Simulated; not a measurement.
# Ti2NF2 MXene monolayer in a perpendicular field, part 2 of 4

Aim: how the Ti2NF2 MXene monolayer screens a field along its normal, and what the field does to its bands. A positive field points along +c.

Plane-wave DFT, PBE-D3(BJ), built-in PAW (the session's first sound run).

So far. Step 2 (Relaxation): The lattice constant a goes from 3.029 to 3.026 Å.

### 3. Single point, field 0

A sawtooth potential applies the field, turning back in the middle of the vacuum. With the dipole correction the typed value is the field outside the slab. The induced dipole is small, so the SCF threshold is tight.

The cell differs from the one that the last finished run ended in (c 39.772 → 22.668 Å).

Contents of input.yaml:

```yaml
crystal:
  lattice:
    - [3.0260740911, 0.0, 0.0]
    - [-1.5130370455, 2.6206570366, 0.0]
    - [0.0, 0.0, 22.66773572]
  atoms:
    - { symbol: F, position: [0.3333333333, 0.6666666667, 0.3970400975] }
    - { symbol: Ti, position: [0.6666666667, 0.3333333333, 0.4524170908] }
    - { symbol: "N", position: [0.0, 0.0, 0.5] }
    - { symbol: Ti, position: [0.3333333333, 0.6666666667, 0.5475829092] }
    - { symbol: F, position: [0.6666666667, 0.3333333333, 0.6029599025] }
kpoints:
  mp_grid: { grid: [18, 18, 1] }
  band_path:
    path: [[0, 0, 0], [0.5, 0, 0], [0.33333333, 0.33333333, 0], [0, 0, 0]]
    npoints: 16
hamiltonian:
  xc: pbe
  dispersion: d3bj
scf:
  occupations: { method: fermi_dirac, width: 0.02585 }
  convergence: { dr2_threshold: 1.0e-10 }
efield:
  axis: 3
  dipole_correction: true
  ramp_position: 0.97
  ramp_width: 0.06
  amplitude: 0
output:
  dos: { projected: true, e_range: [-6, 5] }
  bader: true
  write_potential: true
  write_density: true
  volumetric_format: npy
  elf: true
```

Launch:

```console
dft run input.yaml --threads 4 --pin off --max-ram 6144MiB --backend cpu --events-out ev --progress --plain --runs-dir out
```

Numbers of over 12 decimals in the logs are rounded to 6 here.

The program printed:

```text
[...]
Crystal: 5 atoms, lattice volume = 179.762 Å³
Basis set: ecut = 420 eV, 3459 PW (Γ)
Bands: 27, of which v1, the nominal top of the filled ones, is band 22 counted from 1 (21 counted from 0)
Symmetry: 6 space group operations
k-points: 37 of 324 (time reversal used)
[...]
SCF iter   1: F=—  HF=-7008.023178 eV  |F-HF|=—  |Δ(HF+E_count)|=         —  Δρ=2.55e-3  dr2=8.57e-3  ethr=1.77e-3  p=0.000 e·Å  D=8.77e-14 V/Å  ΔV_dip=-0.00 eV  dr2_dipole=2.21e-8  V_vac-E_F(+/−)=4.62/4.62 eV  ⟨swp⟩=8.7  Hψ=5067  notcnv=0
efield: sawtooth ramp at fractional position 0.9700 (set: `efield.ramp_position`, or a place that a band, a saddle search or an elastic batch's reference lends), width 0.0600; the density the first Hamiltonian is built on has a dipole p = 0.000 e·Å; the dipole correction subtracts the counter field D = 8.77e-14 V/Å, which shifts the + side's vacuum level by -0.00 eV against the − side's; the planar-averaged density in the ramp window peaks in size at 1.6e-5 e/Å³
[...]
SCF iter   2: F=—  HF=-7008.027132 eV  |F-HF|=—  |Δ(HF+E_count)|=   3.95e-3  Δρ=1.55e-3  dr2=3.40e-3  ethr=1.99e-5  p=0.000 e·Å  D=1.86e-5 V/Å  ΔV_dip=-0.00 eV  dr2_dipole=2.27e-8  V_vac-E_F(+/−)=4.38/4.38 eV  ⟨swp⟩=4.0  Hψ=2908  notcnv=0  defer=22
[...]
SCF iter   9: F=-7008.026512 eV  HF=-7008.026512 eV  |F-HF|=8.09e-11  |Δ(HF+E_count)|=  6.88e-10  Δρ=1.13e-7  dr2=1.89e-11  ethr=1.00e-12  p=-0.000 e·Å  D=-9.11e-9 V/Å  ΔV_dip=0.00 eV  dr2_dipole=7.31e-16  V_vac-E_F(+/−)=4.42/4.42 eV  ⟨swp⟩=6.9  Hψ=2979  notcnv=0
SCF 1 converged in 9 iterations: F = -7008.026512 eV  dr2 = 1.89e-11
[...]
NSCF: frozen V_eff on 49 k-points
efield: sawtooth ramp at fractional position 0.9700 (kept from the solve that this one continues, or follows in the run), width 0.0600; the density the first Hamiltonian is built on has a dipole p = -0.000 e·Å; the dipole correction subtracts the counter field D = -9.11e-9 V/Å, which shifts the + side's vacuum level by +0.00 eV against the − side's; the planar-averaged density in the ramp window peaks in size at 3.7e-6 e/Å³
[...]
SCF converged after 9 iterations
Free energy (F): -7008.026512 eV
[...]
Internal energy: -7008.020939 eV  (E = F + TS)
E sigma→0 (E₀):  -7008.023726 eV
Entropy (-TS):   -0.005573 eV (-1.115 meV/atom)
Fermi energy:    0.728926 eV
Dipole field:    D = -0.000000 V/Å  (p = -0.000000 e·Å, saw-weighted, corrected)
Work function:   Φ+ = 4.4240 eV   Φ− = 4.4241 eV
Levels:          The Fermi level and band energies are counted from a zero that moves with the ramp; work functions are not
[...]
--- Band table (eV; the first three rows and the last of 37) ---
  k-point 0: bands = [... 18 lower, -4.1861, -4.1861, 0.0827, 0.0827, 0.7151, 2.0254, 2.0254, 2.0838, ... 1 higher]
  k-point 1: bands = [... 18 lower, -4.2826, -4.2138, 0.0212, 0.1361, 0.7181, 1.9457, 2.0197, 2.0891, ... 1 higher]
  k-point 2: bands = [... 18 lower, -4.5166, -4.2871, -0.1586, 0.2896, 0.7491, 1.8569, 2.0387, 2.0587, ... 1 higher]
  k-point 36: bands = [... 18 lower, -5.4554, -4.7576, 0.6387, 0.8047, 0.8047, 2.4292, 2.4292, 2.4526, ... 1 higher]
--- Bader charges: 5 sites ---
  site symbol  charge [e]  shift [e]
     0      F     -0.7666     0.0002
     1     Ti      1.6842     0.0008
     2      N     -1.8351     0.0020
     3     Ti      1.6842     0.0008
     4      F     -0.7666     0.0002
  estimated error of the sums over rays = 5.1e-4 e
```

Run time: 9.6 s. Hardware: 4 threads of Intel Xeon 6975P-C (Granite Rapids), shared host; peak memory 0.74 GiB.

The column dr2 measures how far the density is from self-consistency, as an energy; F and HF (Harris–Foulkes) agree once it is small.

This step gave:

| Quantity | Value |
| --- | --- |
| energy at zero smearing | -7008.0237 eV |
| work function, upper face | 4.424 eV |
| dipole along the normal | -4.72e-8 e·Å |

Running mean over a fixed 2.7 Å (it still follows the layers) of the planar mean; the ramp of the sawtooth is left out. The electron's electrostatic potential energy less the Fermi level by z:

z (Å), electron's electrostatic potential energy less the Fermi level (eV) and a bar from the least value:
```
      3.0        4.4 ##############################
      3.5        4.4 ##############################
      4.0        4.4 ##############################
      4.5        4.4 ##############################
      5.0        4.4 ##############################
      5.5        4.4 ##############################
      6.0        4.4 ##############################
      6.5        4.4 ##############################
      7.0        4.3 ##############################
      7.5        3.2 ############################
      8.0        1.1 ########################
      8.5       -1.4 ###################
      9.0       -4.6 ##############
      9.5       -7.6 ########
     10.0       -9.9 ####
     10.5      -11.0 ##
     11.0      -11.8 
     11.5      -12.0 
     12.0      -11.3 #
     12.5      -10.4 ###
     13.0       -8.5 #######
     13.5       -5.6 ############
     14.0       -2.4 ##################
     14.5        0.3 ######################
     15.0        2.5 ###########################
     15.5        4.1 #############################
     16.0        4.4 ##############################
     16.5        4.4 ##############################
     17.0        4.4 ##############################
     17.5        4.4 ##############################
     18.0        4.4 ##############################
     18.5        4.4 ##############################
     19.0        4.4 ##############################
     19.5        4.4 ##############################
```

The density of states has structure finer than the step of the table below, so its rows give means over 0.25 eV, whole bins alone (the curve runs from -6 to 1.06 eV). Peaks (eV: height): -5.480: 18.5, -5.390: 16.6, -0.950: 2.80, 0.010: 3.06.

The density of states by energy, zero at the Fermi level; means over each step:

```csv
energy (eV),density of states (states/eV a cell)
-5.75,2.89
-5.50,7.96
-5.25,6.25
-5.00,0.915
-4.75,0
-4.50,0
-4.25,0
-4.00,0
-3.75,0
-3.50,0
-3.25,0
-3.00,0
-2.75,0
-2.50,0.00280
-2.25,0.784
-2.00,0.988
-1.75,1.08
-1.50,1.23
-1.25,1.73
-1.00,1.33
-0.75,0.699
-0.50,2.01
-0.25,1.48
0.00,1.83
0.25,1.68
0.50,1.64
0.75,1.66
```

Projected DOS per atom over height of the atomic layer and energy from the Fermi level. Layers: F Ti N Ti F from below.

Values in states/eV, 22 rows by 5 columns, each cell a mean:
```
0.03 0.89 0.07 0.89 0.03
0.04 0.75 0.06 0.75 0.04
0.04 0.75 0.05 0.75 0.04
0.05 0.81 0.05 0.81 0.05
0.04 0.84 0.03 0.84 0.04
0.02 0.54 0.03 0.54 0.02
0.04 0.54 0.04 0.54 0.04
0.06 0.69 0.05 0.69 0.06
0.04 0.51 0.03 0.51 0.04
0.04 0.45 0.02 0.45 0.04
0.02 0.27 0.00 0.27 0.02
0.00 0.00 0.00 0.00 0.00
0.00 0.00 0.00 0.00 0.00
0.00 0.00 0.00 0.00 0.00
0.00 0.00 0.00 0.00 0.00
0.00 0.00 0.00 0.00 0.00
0.00 0.00 0.00 0.00 0.00
0.00 0.00 0.00 0.00 0.00
0.05 0.04 0.20 0.04 0.05
0.63 0.49 2.42 0.49 0.63
0.49 0.82 3.92 0.82 0.49
0.35 0.40 1.71 0.40 0.35
```
Columns: height of the atomic layer (Å) from 9 to 13.7 (not evenly spaced); rows upwards: energy from the Fermi level (eV) from -5.96 to 1.06.

The electronic bands at the labelled points (eV, zero at the Fermi level):

```csv
point,band 18,band 19,band 20,band 21,band 22,band 23,band 24,band 25
Γ,-5.31,-4.92,-4.92,-0.65,-0.65,-0.01,1.30,1.30
halfway,-5.80,-5.31,-5.23,-1.61,0.25,0.33,1.25,1.31
M,-6.22,-5.36,-5.28,-2.37,1.23,1.33,1.61,1.83
halfway,-6.17,-5.82,-5.44,-1.55,0.72,0.96,1.46,1.87
K,-6.18,-6.18,-5.49,-0.09,0.08,0.08,1.70,1.70
halfway,-5.81,-5.54,-5.36,-1.12,-0.66,1.06,1.32,1.43
Γ,-5.31,-4.92,-4.92,-0.65,-0.65,-0.01,1.30,1.30
```

Valence density in the ca plane at fractional y = 0.333, with atoms of Ti and F within 0.2 Å of it. It is the smooth field of the valence electrons, not physical close to the nuclei.

Values in units of 1e0 e/Å³, 5 rows by 16 columns, each cell a mean:
```
0.0 0.0 0.0 0.0 0.0 0.0 0.0 0.1 2.4 1.2 0.2 0.7 1.8 0.1 0.0 0.0
0.0 0.0 0.0 0.0 0.0 0.0 0.0 0.1 6.5 3.2 0.2 2.0 7.0 0.1 0.0 0.0
0.0 0.0 0.0 0.0 0.0 0.0 0.0 0.1 2.5 1.2 0.2 0.7 1.9 0.1 0.0 0.0
0.0 0.0 0.0 0.0 0.0 0.0 0.0 0.3 0.3 0.5 0.5 0.3 0.1 0.0 0.0 0.0
0.0 0.0 0.0 0.0 0.0 0.0 0.0 0.3 0.2 0.5 0.5 0.3 0.1 0.0 0.0 0.0
```
Columns run along c (16.0 Å, from fractional 0.07 to 0.78 of the cell), rows up along a (3.0 Å). Atoms in or near the plane, at fractional coordinates: Ti at (0.45, 0.67), F at (0.60, 0.67).

Electrostatic potential energy in the ca plane at fractional y = 0.333, with atoms of Ti and F within 0.2 Å of it. With pseudopotentials it is smooth inside the atoms' cores, unlike the true potential.

Ten even steps from '0' (-36 eV) to '9' (5 eV), each cell a mean:
```
99999999999999999874225788778768999999999999
99999999999999999851001688886102899999999999
99999999999999999740000588885000799999999999
99999999999999999851002688887103999999999999
99999999999999999875335788778879999999999999
99999999999999999888778876557899999999999999
99999999999999999888888876446899999999999999
99999999999999999987777877667899999999999999
```
Columns run along c (16.0 Å, from fractional 0.12 to 0.83 of the cell; values clipped at the 3rd and 97th percentile), rows up along a (3.0 Å). Atoms in or near the plane, at fractional coordinates: Ti at (0.45, 0.67), F at (0.60, 0.67).

ELF in the ca plane at fractional y = 0.333, with atoms of Ti and F within 0.2 Å of it. It is the smooth field of the valence electrons, not physical close to the nuclei.

Ten even steps from '0' (0.00) to '9' (0.81), each cell a mean:
```
00000000000000011113552242103798620000000000
00000000000000000027556222128999851000000000
00000000000000000047227222138869952000000000
00000000000000000026665222127999841000000000
00000000000000012212442342112687520000000000
00000000000000135641124752221122100000000000
00000000000000246752136862231000000000000000
00000000000000135531114652110133100000000000
```
Columns run along c (16.0 Å, from fractional 0.12 to 0.83 of the cell), rows up along a (3.0 Å). Atoms in or near the plane, at fractional coordinates: Ti at (0.45, 0.67), F at (0.60, 0.67).

The work function of the upper face is 4.42 eV.

### 4. Single point, field 0.03 V/Å

input.yaml, as its differences from that of step 3:

```diff
@@ -27,6 +27,4 @@
   ramp_width: 0.06
-  amplitude: 0
+  amplitude: 0.03
 output:
-  dos: { projected: true, e_range: [-6, 5] }
-  bader: true
   write_potential: true
@@ -34,2 +32 @@
   volumetric_format: npy
-  elf: true
```

The program printed:

```text
[...]
Crystal: 5 atoms, lattice volume = 179.762 Å³
Basis set: ecut = 420 eV, 3459 PW (Γ)
Bands: 27, of which v1, the nominal top of the filled ones, is band 22 counted from 1 (21 counted from 0)
Symmetry: 6 space group operations
k-points: 37 of 324 (time reversal used)
[...]
k-point 0: bands = [... 18 lower, -4.1860, -4.1860, 0.0826, 0.0826, 0.7151, 2.0254, 2.0254, 2.0837, ... 1 higher]
  k-point 1: bands = [... 18 lower, -4.2826, -4.2138, 0.0212, 0.1361, 0.7181, 1.9457, 2.0197, 2.0891, ... 1 higher]
  k-point 2: bands = [... 18 lower, -4.5166, -4.2871, -0.1586, 0.2896, 0.7491, 1.8569, 2.0387, 2.0587, ... 1 higher]
  k-point 36: bands = [... 18 lower, -5.4547, -4.7576, 0.6387, 0.8044, 0.8049, 2.4290, 2.4294, 2.4526, ... 1 higher]
[key lines of the parts left out:]
SCF converged after 11 iterations
Free energy (F): -7008.026609 eV
Fermi energy:    0.728922 eV
Dipole field:    D = 0.006523 V/Å  (p = 0.006480 e·Å, saw-weighted, corrected)
```

The job ended after 4.6 s (4 threads; peak memory 0.7 GiB).

The dipole is 0.00648 e·Å.

### 5. Atoms held, field -0.03 V/Å

input.yaml, as its differences from that of step 4:

```diff
@@ -27,3 +27,3 @@
   ramp_width: 0.06
-  amplitude: 0.03
+  amplitude: -0.03
 output:
```

The program printed:

```text
[...]
Crystal: 5 atoms, lattice volume = 179.762 Å³
Basis set: ecut = 420 eV, 3459 PW (Γ)
Bands: 27, of which v1, the nominal top of the filled ones, is band 22 counted from 1 (21 counted from 0)
Symmetry: 6 space group operations
k-points: 37 of 324 (time reversal used)
[...]
k-point 0: bands = [... 18 lower, -4.1860, -4.1860, 0.0826, 0.0826, 0.7151, 2.0254, 2.0254, 2.0837, ... 1 higher]
  k-point 1: bands = [... 18 lower, -4.2826, -4.2138, 0.0212, 0.1361, 0.7181, 1.9457, 2.0197, 2.0891, ... 1 higher]
  k-point 2: bands = [... 18 lower, -4.5166, -4.2871, -0.1586, 0.2896, 0.7491, 1.8569, 2.0387, 2.0587, ... 1 higher]
  k-point 36: bands = [... 18 lower, -5.4547, -4.7576, 0.6387, 0.8044, 0.8049, 2.4290, 2.4294, 2.4526, ... 1 higher]
[key lines of the parts left out:]
SCF converged after 11 iterations
Free energy (F): -7008.026609 eV
Fermi energy:    0.728922 eV
Dipole field:    D = -0.006523 V/Å  (p = -0.006480 e·Å, saw-weighted, corrected)
```

Wall time 4.4 s (4 threads); peak memory 0.7 GiB; 16 s of CPU time.

The dipole is -0.00648 e·Å.

### 6. Single point, field 0.15 V/Å

input.yaml, as its differences from that of step 5:

```diff
@@ -27,3 +27,3 @@
   ramp_width: 0.06
-  amplitude: -0.03
+  amplitude: 0.15
 output:
```

The program printed:

```text
[...]
Crystal: 5 atoms, lattice volume = 179.762 Å³
Basis set: ecut = 420 eV, 3459 PW (Γ)
Bands: 27, of which v1, the nominal top of the filled ones, is band 22 counted from 1 (21 counted from 0)
Symmetry: 6 space group operations
k-points: 37 of 324 (time reversal used)
[...]
k-point 0: bands = [... 18 lower, -4.1860, -4.1860, 0.0824, 0.0824, 0.7148, 2.0251, 2.0251, 2.0826, ... 1 higher]
  k-point 1: bands = [... 18 lower, -4.2826, -4.2138, 0.0209, 0.1358, 0.7178, 1.9454, 2.0194, 2.0885, ... 1 higher]
  k-point 2: bands = [... 18 lower, -4.5158, -4.2871, -0.1589, 0.2893, 0.7488, 1.8565, 2.0384, 2.0582, ... 1 higher]
  k-point 36: bands = [... 18 lower, -5.4516, -4.7579, 0.6383, 0.8032, 0.8054, 2.4278, 2.4301, 2.4523, ... 1 higher]
[key lines of the parts left out:]
SCF converged after 11 iterations
Free energy (F): -7008.028942 eV
Fermi energy:    0.728608 eV
Dipole field:    D = 0.032615 V/Å  (p = 0.032401 e·Å, saw-weighted, corrected)
```

Wall time 4.7 s (4 threads); peak memory 0.69 GiB; 18 s of CPU time.

The dipole is 0.0324 e·Å.

### 7. Single point, field 0.25 V/Å

input.yaml, as its differences from that of step 6:

```diff
@@ -27,3 +27,3 @@
   ramp_width: 0.06
-  amplitude: 0.15
+  amplitude: 0.25
 output:
```

The program printed:

```text
[...]
Crystal: 5 atoms, lattice volume = 179.762 Å³
Basis set: ecut = 420 eV, 3459 PW (Γ)
Bands: 27, of which v1, the nominal top of the filled ones, is band 22 counted from 1 (21 counted from 0)
Symmetry: 6 space group operations
k-points: 37 of 324 (time reversal used)
[...]
k-point 0: bands = [... 18 lower, -4.1860, -4.1860, 0.0818, 0.0818, 0.7142, 2.0245, 2.0245, 2.0804, ... 1 higher]
  k-point 1: bands = [... 18 lower, -4.2826, -4.2138, 0.0203, 0.1353, 0.7172, 1.9449, 2.0188, 2.0875, ... 1 higher]
  k-point 2: bands = [... 18 lower, -4.5145, -4.2871, -0.1595, 0.2887, 0.7482, 1.8557, 2.0379, 2.0571, ... 1 higher]
  k-point 36: bands = [... 18 lower, -5.4489, -4.7584, 0.6377, 0.8019, 0.8056, 2.4264, 2.4303, 2.4518, ... 1 higher]
[key lines of the parts left out:]
SCF converged after 11 iterations
Free energy (F): -7008.033262 eV
Fermi energy:    0.728026 eV
Dipole field:    D = 0.054361 V/Å  (p = 0.054003 e·Å, saw-weighted, corrected)
```

Run time: 4.5 s. Hardware: 4 threads; peak memory 0.7 GiB; 17 s of CPU time.

The dipole is 0.0540 e·Å.

### 8. Atoms held, field -0.25 V/Å

input.yaml, as its differences from that of step 7:

```diff
@@ -27,4 +27,6 @@
   ramp_width: 0.06
-  amplitude: 0.25
+  amplitude: -0.25
 output:
+  dos: { projected: true, e_range: [-6, 5] }
+  bader: true
   write_potential: true
@@ -32 +34,2 @@
   volumetric_format: npy
+  elf: true
```

The program printed:

```text
[...]
Crystal: 5 atoms, lattice volume = 179.762 Å³
Basis set: ecut = 420 eV, 3459 PW (Γ)
Bands: 27, of which v1, the nominal top of the filled ones, is band 22 counted from 1 (21 counted from 0)
Symmetry: 6 space group operations
k-points: 37 of 324 (time reversal used)
[...]
k-point 36: bands = [... 18 lower, -5.4489, -4.7584, 0.6377, 0.8019, 0.8056, 2.4264, 2.4303, 2.4518, ... 1 higher]
--- Bader charges: 5 sites ---
  site symbol  charge [e]  shift [e]
     0      F     -0.7615     0.0002
     1     Ti      1.6901     0.0008
     2      N     -1.8351     0.0020
     3     Ti      1.6783     0.0008
     4      F     -0.7717     0.0002
  estimated error of the sums over rays = 5.2e-4 e
[key lines of the parts left out:]
SCF converged after 11 iterations
Free energy (F): -7008.033262 eV
Fermi energy:    0.728027 eV
Dipole field:    D = -0.054361 V/Å  (p = -0.054004 e·Å, saw-weighted, corrected)
```

Elapsed: 9.9 s, on 4 threads; peak memory 0.72 GiB; 38 s of CPU time.

The dipole is -0.0540 e·Å.

[end of part 2 of 4]

[Logs are printed without paths, hosts, clocks, repeated set-up lines and the standing remarks that a program may print on its own settings, such as how far it seeks lower states.]

[Hosts, paths, dates, database ids (printed as entryN), source tags and the programs' standing remarks are cut or masked in the printed files.]

[Maps of the electrostatic potential energy from the program leave out the sawtooth potential of an applied field or a dipole correction, so their vacuum need not be flat; planar profiles and work functions include it.]

[The density of states shown here was stored with 400 of the rows of the run's finer table, so its peaks can read low, often by over a quarter, or be missed, and its means over a window can be off by a tenth or more.]
